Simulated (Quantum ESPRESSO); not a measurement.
# Ga2S2, layer by layer, part 5 of 7

What does each added layer of Ga2S2 bring in screening, and what does it do to the gap?

Quantum ESPRESSO 7.5; plane-wave DFT, PBE, GBRV ultrasoft pseudopotentials.

So far. Step 7 (Electrostatic potential, 1 layer): The slope in the vacuum is 0.100 eV/Å for an applied 0.10 V/Å, as it should be. Step 8 (Bands along a path, 1 layer: no field): Along this path the valence top lies between K and Γ and the conduction bottom at M.

**10. Relaxing cell and ions, 2 layers**

Level of this step: plane-wave DFT, PBE-D3(BJ), GBRV ultrasoft pseudopotentials (Quantum ESPRESSO 7.5).

System of this step: Ga2S2, 2 layers, AA' stacking. The cell holds 8 atoms: 4 S and 4 Ga. Its edges and angles: a = 3.588 Å, b = 3.588 Å, c = 29.178 Å, α = 90.0°, β = 90.0°, γ = 120.0°. It derives from Ga2S2. Vacuum lies along c.

The input, n2.relax.in:

```
&control
  prefix = 'n2.relax'
  outdir = './out'
  pseudo_dir = './pseudo'
  nstep = 50
  forc_conv_thr = 0.0004
  calculation = 'vc-relax'
  etot_conv_thr = 1e-06
/
&system
  ibrav = 0
  nat = 8
  ntyp = 2
  ecutwfc = 50
  ecutrho = 250
  vdw_corr = 'grimme-d3'
  dftd3_version = 4
  occupations = 'smearing'
  smearing = 'fd'
  degauss = 0.004
/
&electrons
  conv_thr = 1e-09
  mixing_beta = 0.4
  electron_maxstep = 120
  mixing_mode = 'plain'
/
&ions
/
&cell
  cell_dofree = '2Dxy'
  press_conv_thr = 0.3
/
ATOMIC_SPECIES
  S   32.0600  s_pbe_v1.4.uspp.F.UPF
  Ga  69.7230  ga_pbe_v1.4.uspp.F.UPF
CELL_PARAMETERS angstrom
  3.58800000000000 0.00000000000000 0.00000000000000
  -1.79400000000000 3.10729914877857 0.00000000000000
  0.00000000000000 0.00000000000000 29.17750322076168
ATOMIC_POSITIONS crystal
  S   0.333333333333 0.666666666667 0.291320334564
  Ga  0.000000000000 0.000000000000 0.325571922084
  Ga  0.000000000000 0.000000000000 0.409197994594
  S   0.333333333333 0.666666666667 0.443449582114
  S   0.000000000000 0.000000000000 0.556550417886
  Ga  0.333333333333 0.666666666667 0.590802005406
  Ga  0.333333333333 0.666666666667 0.674428077916
  S   0.000000000000 0.000000000000 0.708679665436
K_POINTS automatic
  12 12 1 0 0 0
```

Run with:

```bash
$ OMP_NUM_THREADS=1 mpirun -n 4 pw.x -nk 4 -in n2.relax.in > n2.relax.out
```

Output:

```text
[banner, memory and clock lines left out]
Program PWSCF v.7.5 starts

          URL

     Message from routine setup:
     using ibrav=0 with symmetry is DISCOURAGED, use correct ibrav instead

     G-vector sticks info

     bravais-lattice index     =            0
     lattice parameter (alat)  =       6.7803  a.u.
     unit-cell volume          =    2195.2310 (a.u.)^3
     number of atoms/cell      =            8
     number of atomic types    =            2
     number of electrons       =       100.00
     number of Kohn-Sham states=           60
     kinetic-energy cutoff     =      50.0000  Ry
     charge density cutoff     =     250.0000  Ry
     scf convergence threshold =      1.0E-09
     mixing beta               =       0.4000
     number of iterations used =            8  plain     mixing
     energy convergence thresh.=      1.0E-06
     force convergence thresh. =      4.0E-04
     press convergence thresh. =      3.0E-01
     Exchange-correlation=  SLA  PW   PBX  PBC
                           (   1   4   3   4   0   0   0)
     nstep                     =           50

     celldm(1)=   6.780337  celldm(2)=   0.000000  celldm(3)=   0.000000
     celldm(4)=   0.000000  celldm(5)=   0.000000  celldm(6)=   0.000000

     crystal axes: (cart. coord. in units of alat)
               a(1) = (   1.000000   0.000000   0.000000 )
               a(2) = (  -0.500000   0.866025   0.000000 )
               a(3) = (   0.000000   0.000000   8.131969 )

     reciprocal axes: (cart. coord. in units 2 pi/alat)
               b(1) = (  1.000000  0.577350 -0.000000 )
               b(2) = (  0.000000  1.154701  0.000000 )
               b(3) = (  0.000000 -0.000000  0.122971 )

     PseudoPot. # 1 for S  read from file:
     ./pseudo/s_pbe_v1.4.uspp.F.UPF
     Pseudo is Ultrasoft + core correction, Zval =  6.0
     Generated by new atomic code, or converted to UPF format
     Using radial grid of  907 points,  6 beta functions with:
                l(1) =   0
                l(2) =   0
                l(3) =   1
                l(4) =   1
                l(5) =   2
                l(6) =   2
     Q(r) pseudized with  8 coefficients,  rinner =    1.300   1.300   1.300
                                                       1.300   1.300

     PseudoPot. # 2 for Ga read from file:
     ./pseudo/ga_pbe_v1.4.uspp.F.UPF
     Pseudo is Ultrasoft + core correction, Zval = 19.0
     Generated by new atomic code, or converted to UPF format
     Using radial grid of  871 points,  6 beta functions with:
                l(1) =   0
                l(2) =   0
                l(3) =   1
                l(4) =   1
                l(5) =   2
                l(6) =   2
     Q(r) pseudized with  8 coefficients,  rinner =    1.250   1.250   1.250
                                                       1.250   1.250

     atomic species   valence    mass     pseudopotential
     S                 6.00    32.06000     S ( 1.00)
     Ga               19.00    69.72300     Ga( 1.00)

     12 Sym. Ops., with inversion, found ( 6 have fractional translation)

   Cartesian axes

     site n.     atom                  positions (alat units)
         1        S      tau(   1) = (  -0.0000000   0.5773503   2.3690078  )
         2        Ga     tau(   2) = (   0.0000000   0.0000000   2.6475406  )
         3        Ga     tau(   3) = (   0.0000000   0.0000000   3.3275852  )
         4        S      tau(   4) = (  -0.0000000   0.5773503   3.6061181  )
         5        S      tau(   5) = (   0.0000000   0.0000000   4.5258505  )
         6        Ga     tau(   6) = (  -0.0000000   0.5773503   4.8043833  )
         7        Ga     tau(   7) = (  -0.0000000   0.5773503   5.4844279  )
         8        S      tau(   8) = (   0.0000000   0.0000000   5.7629608  )

     DFT-D3 Dispersion Correction (3-body terms):
       Reference C6 values for interpolation:

         atom   Coordination number   C6
         S          0.000           268.01
         S          0.995           261.99
         S          1.990           251.62
         Ga         0.000           967.50
         Ga         0.960           843.30
         Ga         1.931           515.75
         Ga         2.923           344.63

       Values used:

         atom   Coordination number  R0_AB[au]  C6      C8
         S          3.117            3.128    251.62  12327.26
         Ga         4.392            3.740    344.63  38742.75
         Ga         4.401            3.740    344.63  38742.74
         S          3.150            3.128    251.62  12327.26
         S          3.150            3.128    251.62  12327.26
         Ga         4.401            3.740    344.63  38742.74
         Ga         4.392            3.740    344.63  38742.75
         S          3.117            3.128    251.62  12327.26

         Molecular C6 ( Ry / a.u.^6 ) =     18918.48

     number of k points=    19  Fermi-Dirac smearing, width (Ry)=  0.0040
                       cart. coord. in units 2pi/alat
        k(    1) = (   0.0000000   0.0000000   0.0000000), wk =   0.0138889
        k(    2) = (   0.0000000   0.0962250   0.0000000), wk =   0.0833333
        k(    3) = (   0.0000000   0.1924501   0.0000000), wk =   0.0833333
        k(    4) = (   0.0000000   0.2886751   0.0000000), wk =   0.0833333
        k(    5) = (   0.0000000   0.3849002   0.0000000), wk =   0.0833333
        k(    6) = (   0.0000000   0.4811252   0.0000000), wk =   0.0833333
        k(    7) = (   0.0000000  -0.5773503   0.0000000), wk =   0.0416667
        k(    8) = (   0.0833333   0.1443376   0.0000000), wk =   0.0833333
        k(    9) = (   0.0833333   0.2405626   0.0000000), wk =   0.1666667
        k(   10) = (   0.0833333   0.3367877   0.0000000), wk =   0.1666667
        k(   11) = (   0.0833333   0.4330127   0.0000000), wk =   0.1666667
        k(   12) = (   0.0833333   0.5292377   0.0000000), wk =   0.1666667
        k(   13) = (   0.1666667   0.2886751   0.0000000), wk =   0.0833333
        k(   14) = (   0.1666667   0.3849002   0.0000000), wk =   0.1666667
        k(   15) = (   0.1666667   0.4811252   0.0000000), wk =   0.1666667
        k(   16) = (   0.1666667   0.5773503   0.0000000), wk =   0.0833333
        k(   17) = (   0.2500000   0.4330127   0.0000000), wk =   0.0833333
        k(   18) = (   0.2500000   0.5292377   0.0000000), wk =   0.1666667
        k(   19) = (   0.3333333   0.5773503   0.0000000), wk =   0.0277778

     Dense  grid:   146281 G-vectors     FFT dimensions: (  36,  36, 288)

     Smooth grid:   104925 G-vectors     FFT dimensions: (  36,  36, 250)

[...]
-13.7711 -13.7707 -13.7107 -13.7105 -13.6480 -13.6479 -13.5982 -13.5982
   -13.5849 -13.5849 -13.5306 -13.5304 -13.4942 -13.4941 -13.3624 -13.3623
   -11.2145 -11.1671 -11.0749 -11.0499  -6.3349  -6.2898  -5.4989  -5.4483
    -3.1327  -3.0846  -2.6500  -2.5512  -2.2784  -2.0144  -1.4290  -1.2630
    -0.9303  -0.7084   3.3312   3.3357   3.7003   4.0027   5.3827   5.4087
     5.8565   5.9178   6.0869   6.1675

          k = 0.2496 0.4323 0.0000 ( 13086 PWs)   bands (ev):

   -93.2430 -93.2430 -93.2430 -93.2430 -93.2258 -93.2258 -93.2258 -93.2258
   -93.2012 -93.2012 -93.1786 -93.1786 -13.9858 -13.9821 -13.9132 -13.9110
   -13.7723 -13.7719 -13.7131 -13.7128 -13.6418 -13.6418 -13.6055 -13.6054
   -13.5924 -13.5923 -13.5266 -13.5262 -13.4963 -13.4962 -13.3673 -13.3673
   -11.3747 -11.3071 -11.2101 -11.1702  -6.0550  -5.9955  -5.1419  -5.0791
    -3.2082  -3.1058  -2.8142  -2.7199  -2.6942  -2.3166  -1.5660  -1.2194
    -0.5741  -0.3576   3.4543   3.6359   4.0992   4.2898   4.9886   5.4381
     6.2494   6.5319   6.8938   6.9540

          k = 0.2496 0.5284 0.0000 ( 13080 PWs)   bands (ev):

   -93.2430 -93.2430 -93.2430 -93.2430 -93.2258 -93.2258 -93.2258 -93.2258
   -93.2012 -93.2012 -93.1786 -93.1786 -13.9930 -13.9912 -13.9224 -13.9213
   -13.7704 -13.7702 -13.7170 -13.7167 -13.6390 -13.6390 -13.6046 -13.6046
   -13.5908 -13.5907 -13.5227 -13.5225 -13.5009 -13.5008 -13.3619 -13.3618
   -11.1406 -11.1023 -11.0107 -10.9917  -6.2270  -6.1915  -5.3631  -5.3270
    -3.5935  -3.4907  -3.1748  -3.0730  -2.2428  -1.9407  -1.3656  -1.2466
    -0.8908  -0.7049   3.1436   3.3530   4.0611   4.2239   5.2158   5.4436
     6.0254   6.4617   7.0027   7.1522

          k = 0.3328 0.5764 0.0000 ( 13086 PWs)   bands (ev):

   -93.2430 -93.2430 -93.2430 -93.2430 -93.2258 -93.2258 -93.2258 -93.2258
   -93.2012 -93.2012 -93.1786 -93.1786 -13.9932 -13.9932 -13.9243 -13.9243
   -13.7696 -13.7696 -13.7200 -13.7197 -13.6339 -13.6339 -13.6083 -13.6083
   -13.5920 -13.5919 -13.5165 -13.5163 -13.5068 -13.5068 -13.3605 -13.3605
   -11.0400 -11.0400 -10.9318 -10.9318  -6.2149  -6.2149  -5.3471  -5.3471
    -3.8468  -3.7384  -3.4397  -3.3344  -1.8872  -1.8872  -1.3025  -1.3025
    -0.9023  -0.9023   2.9581   3.2219   4.2216   4.2216   5.3684   5.3684
     5.8343   6.4547   7.6444   7.6444

     the Fermi energy is     1.7342 ev

!    total energy              =   -1758.28376691 Ry
     estimated scf accuracy    <          1.4E-11 Ry
     smearing contrib. (-TS)   =      -0.00000000 Ry
     internal energy E=F+TS    =   -1758.28376691 Ry

     The total energy is F=E-TS. E is the sum of the following terms:
     one-electron contribution =   -9044.33667745 Ry
     hartree contribution      =    4533.32356281 Ry
     xc contribution           =    -227.99628262 Ry
     ewald contribution        =    2980.86159525 Ry
     DFT-D3 Dispersion         =      -0.13596490 Ry

     convergence has been achieved in   9 iterations

     negative rho (up, down):  9.736E-05 0.000E+00

     Forces acting on atoms (cartesian axes, Ry/au):

     atom    1 type  1   force =     0.00000000    0.00000000   -0.00056403
     atom    2 type  2   force =    -0.00000000   -0.00000000    0.00161013
     atom    3 type  2   force =     0.00000000    0.00000000   -0.00181904
     atom    4 type  1   force =     0.00000000    0.00000000    0.00027256
     atom    5 type  1   force =     0.00000000    0.00000000   -0.00027256
     atom    6 type  2   force =    -0.00000000    0.00000000    0.00181904
     atom    7 type  2   force =    -0.00000000   -0.00000000   -0.00161013
     atom    8 type  1   force =     0.00000000    0.00000000    0.00056403

     Total force =     0.003548     Total SCF correction =     0.000017

     Computing stress (Cartesian axis) and pressure

     negative rho (up, down):  9.736E-05 0.000E+00
          total   stress  (Ry/bohr**3)                   (kbar)     P=       -0.70
  -0.00000372  -0.00000000   0.00000000           -0.55       -0.00        0.00
  -0.00000000  -0.00000372  -0.00000000           -0.00       -0.55       -0.00
   0.00000000  -0.00000000  -0.00000685            0.00       -0.00       -1.01

     Energy error            =      6.9E-05 Ry
     Gradient error          =      1.8E-03 Ry/Bohr
     Cell gradient error     =      5.5E-01 kbar

     number of scf cycles    =  10
     number of bfgs steps    =   9

     enthalpy           old  =   -1758.2836981368 Ry
     enthalpy           new  =   -1758.2837669097 Ry

     CASE: enthalpy          _new < enthalpy          _old

     new trust radius        =       0.0103755205 bohr
     new conv_thr            =            4.5E-11 Ry

     new unit-cell volume =   2197.42831 a.u.^3 (   325.62528 Ang^3 )
     density =      2.07619 g/cm^3

CELL_PARAMETERS (angstrom)
   3.589795250   0.000000000   0.000000000
  -1.794897625   3.108853881   0.000000000
   0.000000000   0.000000000  29.177503221

ATOMIC_POSITIONS (crystal)
S                0.3333333333        0.6666666667        0.2879697236
Ga              -0.0000000000       -0.0000000000        0.3254517211
Ga               0.0000000000        0.0000000000        0.4094729099
S                0.3333333333        0.6666666667        0.4468216844
S                0.0000000000        0.0000000000        0.5531783156
Ga               0.3333333333        0.6666666667        0.5905270901
Ga               0.3333333333        0.6666666667        0.6745482789
S                0.0000000000       -0.0000000000        0.7120302764

     XML data file
     NEW-OLD atomic charge density approx. for the potential
     New effective cutoffs (rho, wfc):  249.82   50.00

     negative rho (up, down):  8.802E-05 0.000E+00

     per-process dynamical memory:   241.6 Mb

     Self-consistent Calculation

     iteration #  1     ecut=    50.00 Ry     beta= 0.40
     Davidson diagonalization with overlap
     ethr =  1.00E-06,  avg # of iterations =  6.0

     Threshold (ethr) on eigenvalues was too large:
     Diagonalizing with lowered threshold

     Davidson diagonalization with overlap
     ethr =  2.19E-08,  avg # of iterations =  2.2

     negative rho (up, down):  9.242E-05 0.000E+00

     total energy              =   -1758.28378264 Ry
     estimated scf accuracy    <       0.00002210 Ry

     iteration #  2     ecut=    50.00 Ry     beta= 0.40
     Davidson diagonalization with overlap
     ethr =  2.21E-08,  avg # of iterations =  2.9

     negative rho (up, down):  9.543E-05 0.000E+00

     total energy              =   -1758.28378750 Ry
     estimated scf accuracy    <       0.00001809 Ry

     iteration #  3     ecut=    50.00 Ry     beta= 0.40
     Davidson diagonalization with overlap
     ethr =  1.81E-08,  avg # of iterations =  2.0

     negative rho (up, down):  9.741E-05 0.000E+00

     total energy              =   -1758.28379011 Ry
     estimated scf accuracy    <       0.00000357 Ry

     iteration #  4     ecut=    50.00 Ry     beta= 0.40
     Davidson diagonalization with overlap
     ethr =  3.57E-09,  avg # of iterations =  2.0

     negative rho (up, down):  9.794E-05 0.000E+00

     total energy              =   -1758.28379064 Ry
     estimated scf accuracy    <       0.00000030 Ry

     iteration #  5     ecut=    50.00 Ry     beta= 0.40
     Davidson diagonalization with overlap
     ethr =  2.95E-10,  avg # of iterations =  2.0

     negative rho (up, down):  9.852E-05 0.000E+00

     total energy              =   -1758.28379067 Ry
     estimated scf accuracy    <       0.00000003 Ry

     iteration #  6     ecut=    50.00 Ry     beta= 0.40
     Davidson diagonalization with overlap
     ethr =  2.96E-11,  avg # of iterations =  2.4

     negative rho (up, down):  9.889E-05 0.000E+00

     total energy              =   -1758.28379068 Ry
     estimated scf accuracy    <          1.8E-09 Ry

     iteration #  7     ecut=    50.00 Ry     beta= 0.40
     Davidson diagonalization with overlap
     ethr =  1.84E-12,  avg # of iterations =  4.5

     negative rho (up, down):  9.911E-05 0.000E+00

     total energy              =   -1758.28379068 Ry
     estimate
```

It took 30 min on 4 MPI ranks of Arm Neoverse V1, shared host; peak memory 1.4 GiB; 2 h of CPU time.

The steps of the relaxation:

| step | energy less that of the first step (eV) | largest force (eV/Å) | volume (Å³) |
| --- | --- | --- | --- |
| 1 | 0.0000 | 0.8483 | 325.30 |
| 2 | -0.0865 | 0.5321 | 327.07 |
| 3 | -0.1231 | 0.2523 | 328.83 |
| 4 | -0.1334 | 0.2734 | 329.25 |
| 5 | -0.1444 | 0.2182 | 329.42 |
| 6 | -0.1553 | 0.0860 | 329.24 |
| 7 | -0.1582 | 0.0116 | 328.66 |
| 8 | -0.1592 | 0.0443 | 328.04 |
| 9 | -0.1600 | 0.0549 | 327.36 |
| 10 | -0.1610 | 0.0468 | 326.35 |
| 11 | -0.1613 | 0.0203 | 325.63 |
| 12 | -0.1613 | 0.0080 | 325.64 |
| 13 | -0.1613 | 0.0040 | 325.69 |
| 14 | -0.1616 | 0.0044 | 325.69 |

```csv
cell as run,before,after,change
a (Å),3.588,3.590,+0.1 %
b (Å),3.588,3.590,+0.1 %
```

The atoms that moved most (Å, along periodic axes as changes of fractional coordinates times the final cell, across vacuum about the mean position):

```csv
atom,dx,dy,dz,length
S4,0.000,0.000,0.098,0.098
S5,0.000,0.000,-0.098,0.098
S1,0.000,0.000,-0.098,0.098
S8,0.000,0.000,0.098,0.098
Ga3,0.000,0.000,0.007,0.007
Ga6,0.000,0.000,-0.007,0.007
```

 The last row is no step: it is a fresh SCF in the final cell with a new plane-wave basis, -0 meV from the row before.

Numbers from this step:

* free energy: -23922.6700 eV
* Fermi energy: 1.742 eV

[end of part 5 of 7]

[Logs are printed without paths, hosts, clocks, repeated set-up lines and the standing remarks that a program may print on its own settings, such as how far it seeks lower states.]

[Hosts, paths, dates, database ids (printed as entryN), source tags and the programs' standing remarks are cut or masked in the printed files.]

[Maps of the electrostatic potential energy from the unnamed code leave out the sawtooth potential of an applied field or a dipole correction, so their vacuum need not be flat; planar profiles and work functions include it.]
